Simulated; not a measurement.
**The alpha-Ga2S3 ferroelectric layer monolayer under a gate**

Aim: charge, voltage and capacitance of the alpha-Ga2S3 ferroelectric layer monolayer in a field-effect set-up.

Method: plane-wave DFT, PBE-D3(BJ), built-in PAW.

### Step 1. The structure

The cell holds 5 atoms: 3 S and 2 Ga. Cell: a = 3.650 Å, b = 3.650 Å, c = 43.404 Å, α = 90.0°, β = 90.0°, γ = 120.0°. Vacuum lies along c.

Coordinates:

```cif
data_structure
_symmetry_space_group_name_H-M 'P 1'
_symmetry_Int_Tables_number 1
_cell_length_a 3.6500
_cell_length_b 3.6500
_cell_length_c 43.4043
_cell_angle_alpha 90.000
_cell_angle_beta 90.000
_cell_angle_gamma 120.000
_cell_volume 500.78
loop_
_atom_site_label
_atom_site_type_symbol
_atom_site_fract_x
_atom_site_fract_y
_atom_site_fract_z
_atom_site_occupancy
S1 S 0.00000 0.00000 0.42853 1
Ga2 Ga 0.33333 0.66667 0.45451 1
S3 S 0.33333 0.66667 0.50680 1
Ga4 Ga 0.66667 0.33333 0.54267 1
S5 S 0.00000 0.00000 0.57147 1
```

### Step 2. Relaxing the slab

The starting cell is a guess, so the in-plane lattice and the atoms are relaxed first, with the slab cut off from its images along the normal.

File input.yaml:

```yaml
crystal:
  lattice:
    - [3.65, 0.0, 0.0]
    - [-1.825, 3.1609927238, 0.0]
    - [0.0, 0.0, 43.4042854862]
  atoms:
    - { symbol: S, position: [0.0, 0.0, 0.4285291139] }
    - { symbol: Ga, position: [0.3333333333, 0.6666666667, 0.454505918] }
    - { symbol: S, position: [0.3333333333, 0.6666666667, 0.5068049013] }
    - { symbol: Ga, position: [0.6666666667, 0.3333333333, 0.5426718865] }
    - { symbol: S, position: [0.0, 0.0, 0.5714708861] }
  periodic: [true, true, false]
kpoints:
  mp_grid: { grid: [12, 12, 1] }
hamiltonian:
  xc: pbe
  dispersion: d3bj
scf:
  occupations: { method: fermi_dirac, width: 0.05 }
  convergence: { dr2_threshold: 1.0e-09 }
relax:
  f_tol: 0.004
  max_steps: 90
  cell: {}
output:
  write_potential: true
  write_density: true
  volumetric_format: npy
```

Started as:

```console
$ dft run input.yaml --threads 4 --pin off --max-ram 16384MiB --backend cpu --events-out ev --progress --plain --runs-dir out
```

Numbers of over 12 decimals in the logs are rounded to 6 here.

Output:

```text
Warning: relax.cell: scf.convergence.dr2_threshold = 1e-9 eV is looser than the 1.90418979045e-10 eV advised for a relaxation that steers and ends on the stress (1e-10 eV for each atom of the cell: 5, times the square of relax.cell.stress_2d_tol = 0.05 N/m over 16.2 Å (the atoms' height at the walk's start and 5 Å past either face), 3.086e-2 GPa, over a crystal's default 0.05). What an SCF threshold leaves in a stress goes as its square root, and in the free energy as the threshold itself, and one threshold admits the most on a small cell: [figures from the program's tests cut] Set scf.convergence.dr2_threshold to 1.90418979045e-10 eV or tighter. [rest of the remark cut]
Engine: dft, aarch64-unknown-linux-gnu
Pseudopotentials: kind: paw
Pseudopotential: S, paw, valence charge 6, recommended cutoff 420 eV (normal), S.paw
Pseudopotential: Ga, paw, valence charge 13, recommended cutoff 420 eV (normal), Ga.paw
Functional definition: PBE
  parameter kappa = 0.804
  parameter beta = 0.066725
  exchange = pbe_x(kappa = kappa, mu = beta*pi^2/3)
  correlation = pbe_c(beta = beta)
Crystal: 5 atoms, lattice volume = 500.782 Å³
Basis set: ecut = 420 eV, 9649 PW (Γ), exchange–correlation on 50×50×600 points (8 copies of the dense FFT grid, shifted against one another)
Bands: 27, of which v1, the nominal top of the filled ones, is band 22 counted from 1 (21 counted from 0)
Symmetry: 6 space group operations
Space group: P3m1 (ITA 156), of the structure as read, at distance tolerance 7.9e-5 Å
k-points: 19 of 144 (time reversal used)
Non-local potential: S, projectors of the file, l = 0: 2, l = 1: 2, l = 2: 2
Non-local potential: Ga, projectors of the file, l = 0: 2, l = 1: 2, l = 2: 3, l = 3: 1
PAW form: soft (Blöchl's): semilocal exchange-correlation on the pseudo side does not see the compensation charge
PAW one-centre angular grid: S, 110 points (default); XC on 64 Gauss nodes
PAW one-centre angular grid: Ga, 590 points (default); XC on 64 Gauss nodes
Initial density: superposition of atomic densities (neutral atoms: chi_scale 0, normalization atom), corrected by the library's trained network
Initial wavefunctions: pseudopotential atomic-orbital guess
Functional: x = pbe(κ = 0.804, μ = 0.219515), c = pbe(β = 0.066725)
SCF iter   1: F=—  HF=-10276.291381 eV  |F-HF|=—  |Δ(HF+E_count)|=         —  Δρ=9.28e-4  dr2=5.02e-2  ethr=1.77e-3  ⟨swp⟩=12.2  Hψ=3593  notcnv=0
preconditioner: auto → Resta (q_TF=auto, 1.819 Å⁻¹)  ε∞=1.7  [insulator: Δε(μ)=1.601 eV  Ē_g=13.443 eV  σ=0.050 eV  W_gap=1.00  n_scr=24 (ndim 8)  ℏωp=11.0 eV  f_vac=0.771  D(μ)=0.00/eV (n_scr^D=0)  ε∞_Penn≈1.7  vacuum switching on, ρ_ref=1.3e-2 e/Å³]
SCF iter   2: F=—  HF=-10276.308721 eV  |F-HF|=—  |Δ(HF+E_count)|=   1.73e-2  Δρ=1.80e-3  dr2=2.57e-1  ethr=1.14e-4  ⟨swp⟩=4.8  Hψ=1361  notcnv=0  defer=11
SCF iter   3: F=—  HF=-10276.285989 eV  |F-HF|=—  |Δ(HF+E_count)|=   2.27e-2  Δρ=3.08e-4  dr2=1.40e-3  ethr=1.14e-4  ⟨swp⟩=3.7  Hψ=873  notcnv=0  defer=9
SCF iter   4: F=—  HF=-10276.286182 eV  |F-HF|=—  |Δ(HF+E_count)|=   1.93e-4  Δρ=1.64e-4  dr2=3.36e-4  ethr=3.18e-6  ⟨swp⟩=3.3  Hψ=1446  notcnv=0  defer=8
SCF iter   5: F=—  HF=-10276.286330 eV  |F-HF|=—  |Δ(HF+E_count)|=   1.49e-4  Δρ=6.06e-5  dr2=1.21e-5  ethr=7.65e-7  ⟨swp⟩=2.4  Hψ=729  notcnv=0  defer=8
SCF iter   6: F=—  HF=-10276.286298 eV  |F-HF|=—  |Δ(HF+E_count)|=   3.23e-5  Δρ=3.28e-5  dr2=3.63e-6  ethr=2.75e-8  ⟨swp⟩=2.8  Hψ=1092  notcnv=0  defer=8
SCF iter   7: F=—  HF=-10276.286293 eV  |F-HF|=—  |Δ(HF+E_count)|=   4.45e-6  Δρ=8.01e-6  dr2=3.45e-7  ethr=8.25e-9  ⟨swp⟩=3.3  Hψ=1209  notcnv=0  defer=8
SCF iter   8: F=—  HF=-10276.286294 eV  |F-HF|=—  |Δ(HF+E_count)|=   3.99e-7  Δρ=2.24e-6  dr2=2.77e-8  ethr=7.84e-10  ⟨swp⟩=2.9  Hψ=1080  notcnv=0  defer=8
SCF iter   9: F=—  HF=-10276.286294 eV  |F-HF|=—  |Δ(HF+E_count)|=   6.94e-8  Δρ=9.53e-7  dr2=9.05e-9  ethr=6.30e-11  ⟨swp⟩=2.8  Hψ=1083  notcnv=0  defer=8
SCF iter  10: F=-10276.286294 eV  HF=-10276.286294 eV  |F-HF|=4.93e-9  |Δ(HF+E_count)|=   1.75e-8  Δρ=2.92e-7  dr2=6.08e-10  ethr=2.27e-12  ⟨swp⟩=8.8  Hψ=4537  notcnv=0
SCF 1 converged in 10 iterations: F = -10276.286294 eV  dr2 = 6.08e-10
  greatest PAW one-centre occupation: 0.996 electrons in one spin orbital (limit 2), on the Ga atom at site 3 (counted from 0), in its partial waves of l = 2
relax step   1: F+E_penalty+E_count = -10276.28629396 eV  Δ(F+E_penalty+E_count) = +0.000e0 eV  max|allowed force component| = 1.054e0 eV/Å  Δτ_max = 0.0000 Å  P = -3.413 N/m  Ω = 500.782 Å³  fix = [c, alpha, beta]  reactions: c +0.000 N/m  (10 SCF iters, accepted)
Crystal: 5 atoms, lattice volume = 501.247 Å³
Basis set: ecut = 420 eV, 9673 PW (Γ), exchange–correlation on 50×50×600 points (8 copies of the dense FFT grid, shifted against one another)
Initial density: handed on by an earlier stage of this run
Initial wavefunctions: those handed on with the density
iter 1 solved again at ethr=1.50e-4 eV; its pass at ethr=3.10e-3 eV (dr2=6.59e-2 eV) is discarded
SCF iter   1: F=—  HF=-10276.412238 eV  |F-HF|=—  |Δ(HF+E_count)|=         —  Δρ=4.78e-3  dr2=7.33e-2  ethr=1.50e-4  ⟨swp⟩=2.1  Hψ=3871  notcnv=0
preconditioner: auto → Resta (q_TF=auto, 1.819 Å⁻¹)  ε∞=1.6  [insulator: Δε(μ)=1.637 eV  Ē_g=13.675 eV  σ=0.050 eV  W_gap=1.00  n_scr=24 (ndim 8)  ℏωp=11.0 eV  f_vac=0.779  D(μ)=0.00/eV (n_scr^D=0)  ε∞_Penn≈1.6  vacuum switching on, ρ_ref=1.4e-2 e/Å³]
SCF iter   2: F=—  HF=-10276.401813 eV  |F-HF|=—  |Δ(HF+E_count)|=   1.04e-2  Δρ=2.17e-3  dr2=2.02e-2  ethr=1.50e-4  ⟨swp⟩=3.7  Hψ=1007  notcnv=0  defer=2
SCF iter   3: F=—  HF=-10276.401275 eV  |F-HF|=—  |Δ(HF+E_count)|=   5.38e-4  Δρ=1.24e-3  dr2=1.76e-2  ethr=4.59e-5  ⟨swp⟩=3.8  Hψ=1032  notcnv=0  defer=3
SCF iter   4: F=—  HF=-10276.400171 eV  |F-HF|=—  |Δ(HF+E_count)|=   1.10e-3  Δρ=4.31e-4  dr2=9.98e-3  ethr=4.00e-5  ⟨swp⟩=2.7  Hψ=830  notcnv=0  defer=11
SCF iter   5: F=—  HF=-10276.399227 eV  |F-HF|=—  |Δ(HF+E_count)|=   9.44e-4  Δρ=1.70e-4  dr2=1.16e-4  ethr=2.27e-5  ⟨swp⟩=2.2  Hψ=631  notcnv=0  defer=11
SCF iter   6: F=—  HF=-10276.399277 eV  |F-HF|=—  |Δ(HF+E_count)|=   5.02e-5  Δρ=8.53e-5  dr2=3.06e-5  ethr=2.63e-7  ⟨swp⟩=3.1  Hψ=1057  notcnv=0  defer=11
SCF iter   7: F=—  HF=-10276.399255 eV  |F-HF|=—  |Δ(HF+E_count)|=   2.21e-5  Δρ=1.93e-5  dr2=1.35e-6  ethr=6.95e-8  ⟨swp⟩=2.9  Hψ=994  notcnv=0  defer=11
SCF iter   8: F=—  HF=-10276.399234 eV  |F-HF|=—  |Δ(HF+E_count)|=   2.08e-5  Δρ=4.94e-6  dr2=2.50e-7  ethr=3.07e-9  ⟨swp⟩=2.9  Hψ=1106  notcnv=0  defer=13
[...]
SCF iter   7: F=—  HF=-10276.428638 eV  |F-HF|=—  |Δ(HF+E_count)|=   1.60e-6  Δρ=1.08e-5  dr2=9.85e-7  ethr=1.47e-8  ⟨swp⟩=3.1  Hψ=971  notcnv=0  defer=1
SCF iter   8: F=—  HF=-10276.428617 eV  |F-HF|=—  |Δ(HF+E_count)|=   2.08e-5  Δρ=3.59e-6  dr2=4.42e-8  ethr=2.24e-9  ⟨swp⟩=2.7  Hψ=1000  notcnv=0  defer=1
SCF iter   9: F=—  HF=-10276.428617 eV  |F-HF|=—  |Δ(HF+E_count)|=   2.60e-8  Δρ=1.33e-6  dr2=7.01e-9  ethr=1.01e-10  ⟨swp⟩=3.1  Hψ=1137  notcnv=0  defer=1
SCF iter  10: F=-10276.428617 eV  HF=-10276.428617 eV  |F-HF|=4.60e-10  |Δ(HF+E_count)|=   1.79e-9  Δρ=2.91e-7  dr2=3.06e-10  ethr=2.27e-12  ⟨swp⟩=9.5  Hψ=4645  notcnv=0
SCF 3 converged in 10 iterations: F = -10276.428617 eV  dr2 = 3.06e-10
relax step   3: F+E_penalty+E_count = -10276.42861709 eV  Δ(F+E_penalty+E_count) = -2.938e-2 eV  max|allowed force component| = 9.875e-2 eV/Å  Δτ_max = 0.0497 Å  P = -0.670 N/m  Ω = 493.268 Å³  energy of the carried Pulay correction = +2.995e-4 eV  fix = [c, alpha, beta]  reactions: c -0.000 N/m  (10 SCF iters, accepted)
[...]
relax step   4: F+E_penalty+E_count = -10276.43145577 eV  Δ(F+E_penalty+E_count) = -2.839e-3 eV  max|allowed force component| = 2.954e-2 eV/Å  Δτ_max = 0.0084 Å  P = -0.079 N/m  Ω = 489.041 Å³  energy of the carried Pulay correction = +4.699e-4 eV  fix = [c, alpha, beta]  reactions: c -0.000 N/m  (9 SCF iters, accepted)
[...]
relax step   5: F+E_penalty+E_count = -10276.43130168 eV  Δ(F+E_penalty+E_count) = +1.541e-4 eV  max|allowed force component| = 7.355e-2 eV/Å  Δτ_max = 0.0053 Å  P = -0.098 N/m  Ω = 488.550 Å³  energy of the carried Pulay correction = +4.898e-4 eV  fix = [c, alpha, beta]  (8 SCF iters, rejected (line search))
[...]
relax step   6: F+E_penalty+E_count = -10276.43161384 eV  Δ(F+E_penalty+E_count) = -1.581e-4 eV  max|allowed force component| = 7.022e-3 eV/Å  Δτ_max = 0.0027 Å  P = -0.017 N/m  Ω = 488.476 Å³  energy of the carried Pulay correction = +4.928e-4 eV  fix = [c, alpha, beta]  reactions: c -0.000 N/m  (8 SCF iters, accepted)
[...]
relax step   7: F+E_penalty+E_count = -10276.43161978 eV  Δ(F+E_penalty+E_count) = -5.937e-6 eV  max|allowed force component| = 1.281e-3 eV/Å  Δτ_max = 0.0003 Å  P = -0.002 N/m  Ω = 488.388 Å³  energy of the carried Pulay correction = +4.963e-4 eV  fix = [c, alpha, beta]  reactions: c -0.000 N/m  (6 SCF iters, accepted)
Initial wavefunctions: pseudopotential atomic-orbital guess (no wavefunctions were taken with the density)
iter 1 solved again at ethr=4.12e-7 eV; its pass at ethr=3.10e-3 eV (dr2=1.81e-4 eV) is discarded
SCF iter   1: F=—  HF=-10276.431200 eV  |F-HF|=—  |Δ(HF+E_count)|=         —  Δρ=1.23e-5  dr2=2.49e-7  ethr=4.12e-7  ⟨swp⟩=5.1  Hψ=5942  notcnv=0
eigensolver tolerance schedule: the retry pair's looser diagonalisation over-reported the residual by 726.77 of it (diagonalisation noise at 0.11 of the residual, at the tolerance the schedule requests for it); recorded, not acted on — ethr = c·dr2/N_el stays at c = 1.0e-1
SCF iter   2: F=—  HF=-10276.431101 eV  |F-HF|=—  |Δ(HF+E_count)|=   9.87e-5  Δρ=1.09e-5  dr2=2.51e-7  ethr=5.66e-10  ⟨swp⟩=3.9  Hψ=1501  notcnv=0
SCF iter   3: F=—  HF=-10276.431101 eV  |F-HF|=—  |Δ(HF+E_count)|=   9.00e-8  Δρ=1.90e-6  dr2=9.39e-8  ethr=5.66e-10  ⟨swp⟩=2.0  Hψ=862  notcnv=0
SCF iter   4: F=—  HF=-10276.431101 eV  |F-HF|=—  |Δ(HF+E_count)|=   6.39e-9  Δρ=1.70e-6  dr2=2.11e-7  ethr=2.13e-10  ⟨swp⟩=2.7  Hψ=1050  notcnv=0
SCF iter   5: F=—  HF=-10276.431101 eV  |F-HF|=—  |Δ(HF+E_count)|=   2.13e-8  Δρ=3.72e-7  dr2=2.01e-9  ethr=2.13e-10  ⟨swp⟩=2.4  Hψ=656  notcnv=0
SCF iter   6: F=-10276.431101 eV  HF=-10276.431101 eV  |F-HF|=2.00e-11  |Δ(HF+E_count)|=  3.37e-10  Δρ=2.01e-7  dr2=2.03e-10  ethr=2.27e-12  ⟨swp⟩=15.6  Hψ=4888  notcnv=0
SCF 8 converged in 6 iterations: F = -10276.431101 eV  dr2 = 2.03e-10
relax step   8: F+E_penalty+E_count = -10276.43110093 eV  Δ(F+E_penalty+E_count) = +5.189e-4 eV  max|allowed force component| = 1.306e-3 eV/Å  Δτ_max = 0.0000 Å  P = -0.000 N/m  Ω = 488.388 Å³  fix = [c, alpha, beta]  reactions: c -0.000 N/m  stress off target by 9.63e-5 N/m on what of the cell is left free  SCF on the basis re-selected at this cell (its energy is not comparable with the rows above)  (6 SCF iters)
basis re-selected at this cell: Δ(F+E_penalty+E_count) = +5.189e-4 eV, ΔP = +0.002 N/m vs the last step (what re-selecting the basis moved, of the pressure what is left beyond the Pulay correction that the steps carried, after the strain that the cell walked since its last selection, with what the two solves' SCF thresholds leave and, on support functions, any second-order correction that the steps lacked; it is no m [...]
WARN: The output density's exchange-correlation potential varies sharply where the density is thin. Do not read a vacuum level from v_tot or v_xc, or from such a field of the output density. On a cell that repeats whose density bears no net charge and no dipole along the vacuum's axis use v_es (v_loc + v_h of the components); under efield.dipole_correction with no amplitude use v_es + v_field, which holds any externa [...]
SCF converged after 6 iterations
Free energy (F): -10276.431101 eV
Harris-Foulkes:  -10276.431101 eV  (|F-HF|=2.00e-11)
Internal energy: -10276.431101 eV  (E = F + TS)
E sigma→0 (E₀):  -10276.431101 eV
Fermi energy:    -5.146153 eV
--- Per-component energies (eV) ---
  E_band       = -685.388823
  E_kinetic    = 551.146134
  E_local      = -134545.184287  (includes V_loc(G=0)·N_el)
  E_nonlocal   = 941.110761
  E_hartree    = 66796.525020
  E_xc         = -427.603265
  E_vxc        = -376.052481  (∫ρ·V_xc dr)
  E_paw        = -5785.725362  (= ΣΔE_a)
  E_vpaw       = -849.457161  (= ΣTr[D̂ρ^β])
  E_aug_tail   = -0.000211  (compensation charges beyond the density's cutoff)
  E_ewald      = 62194.507721
  E_disp       = -1.207611  (pairwise vdW)
  E_smearing   = -0.000000  (= −TS)
  E_closure    = -0.000000  (closes the sum)
  Σ components = -10276.431101   (vs F -10276.431101, Δ=0.00e0)
--- Forces (eV/Å), atoms counted from 1 ---
  atom   1  S      0.00000000    -0.00000000     0.00042058
  atom   2  Ga     0.00000000     0.00000000    -0.00130597
  atom   3  S      0.00000000    -0.00000000     0.00105324
  atom   4  Ga     0.00000000     0.00000000    -0.00018456
  atom   5  S      0.00000000     0.00000000     0.00001550
  max |Σ_I F_I| component: 1.21e-6 eV/Å
--- 2D stress c σ (N/m, compression-positive) ---
       -0.000096      -0.000000      -0.000000
       -0.000000      -0.000096      -0.000000
       -0.000000      -0.000000      -0.000000
  P = ½ c Tr σ = -0.0001 N/m
--- Band table (eV; the first three rows and the last of 19) ---
  k-point 0: bands = [... 18 lower, -6.3804, -6.3804, -6.2699, -6.2699, -4.2987, -2.9637, -1.5581, -1.1508, ... 1 higher]
  k-point 1: bands = [... 18 lower, -6.9400, -6.6807, -6.4378, -6.1159, -3.9126, -2.6542, -1.4832, -1.1432, ... 1 higher]
  k-point 2: bands = [... 18 lower, -7.2689, -7.1044, -6.8528, -6.0724, -3.4136, -2.5565, -1.7556, -0.7714, ... 1 higher]
  k-point 18: bands = [... 18 lower, -8.8535, -8.5249, -7.9901, -6.4805, -3.5436, -2.7806, -1.3266, -0.3807, ... 1 higher]
  the weakly bound empty levels are not read free of the cell's end (no_gap_told)
--- Relaxed structure (7 steps of the walk, 6 accepted, 1 SCFs on fresh bases) ---
  F+E_penalty+E_count = -10276.43110093 eV   max|allowed force component| = 1.306e-3 eV/Å   (the final SCF, on the basis selected at the relaxed cell)
  cell:  # Å, volume = 488.3882 Å³
    - [3.604549, 0.0, 0]
    - [-1.802275, 3.121631, 0]
    - [0, 0, 43.4042854862]
  atoms:
    - { symbol: S, position: [-1.4802973661453342e-17, -3.3306690739077814e-17, 0.431367] }
    - { symbol: Ga, position: [0.333333, 0.666667, 0.455812] }
    - { symbol: S, position: [0.333333, 0.666667, 0.506554] }
    - { symbol: Ga, position: [0.666667, 0.333333, 0.541917] }
    - { symbol: S, position: [-1.4802973661453342e-17, -3.3306690739077814e-17, 0.568332] }
```

Run time: 57 s. Hardware: 4 threads of Arm Neoverse V1, shared host; peak memory 0.82 GiB; 3.7 min of CPU time.

The steps of the relaxation:

```
step  energy less that of the first step (eV)  largest force component (eV/Å)  volume (Å³)
   1                                   0.0000                          1.0536       500.78
   2                                  -0.1129                          0.5835       501.25
   3                                  -0.1423                          0.0987       493.27
   4                                  -0.1452                          0.0295       489.04
   5                                  -0.1450                          0.0736       488.55
   6                                  -0.1453                          0.0070       488.48
   7                                  -0.1453                          0.0013       488.39
  8*                                  -0.1448                          0.0013       488.39
```

Relaxation steps marked * repeat the geometry before them on a plane-wave basis chosen anew for their cell, so energy and pressure can jump there. Relaxation step 5 was tried and not accepted.

The run keeps the 6 symmetry operations that it works with, so distortions that break them were not tested.

| cell as run | before | after | change |
| --- | --- | --- | --- |
| a (Å) | 3.650 | 3.605 | -1.2 % |
| b (Å) | 3.650 | 3.605 | -1.2 % |

The atoms that moved most (Å, along periodic axes as changes of fractional coordinates times the final cell, across vacuum about the mean position):

```
atom     dx     dy      dz  length
  S5  0.000  0.000  -0.136   0.136
  S1  0.000  0.000   0.123   0.123
 Ga2  0.000  0.000   0.057   0.057
 Ga4  0.000  0.000  -0.033   0.033
  S3  0.000  0.000  -0.011   0.011
```

The relaxed structure:

```cif
data_structure
_symmetry_space_group_name_H-M 'P 1'
_symmetry_Int_Tables_number 1
_cell_length_a 3.6045
_cell_length_b 3.6045
_cell_length_c 43.4043
_cell_angle_alpha 90.000
_cell_angle_beta 90.000
_cell_angle_gamma 120.000
_cell_volume 488.39
loop_
_atom_site_label
_atom_site_type_symbol
_atom_site_fract_x
_atom_site_fract_y
_atom_site_fract_z
_atom_site_occupancy
S1 S 0.00000 0.00000 0.43137 1
Ga2 Ga 0.33333 0.66667 0.45581 1
S3 S 0.33333 0.66667 0.50655 1
Ga4 Ga 0.66667 0.33333 0.54192 1
S5 S 0.00000 0.00000 0.56833 1
```

The lattice constant a goes from 3.650 to 3.605 Å.

(Part 1 of 4 ends here.)

[Logs are printed without paths, hosts, clocks, repeated set-up lines and the standing remarks that a program may print on its own settings, such as how far it seeks lower states.]

[Hosts, paths, dates, database ids (printed as entryN), source tags and the programs' standing remarks are cut or masked in the printed files.]

[Maps of the electrostatic potential energy from the program leave out the sawtooth potential of an applied field or a dipole correction, so their vacuum need not be flat; planar profiles and work functions include it.]
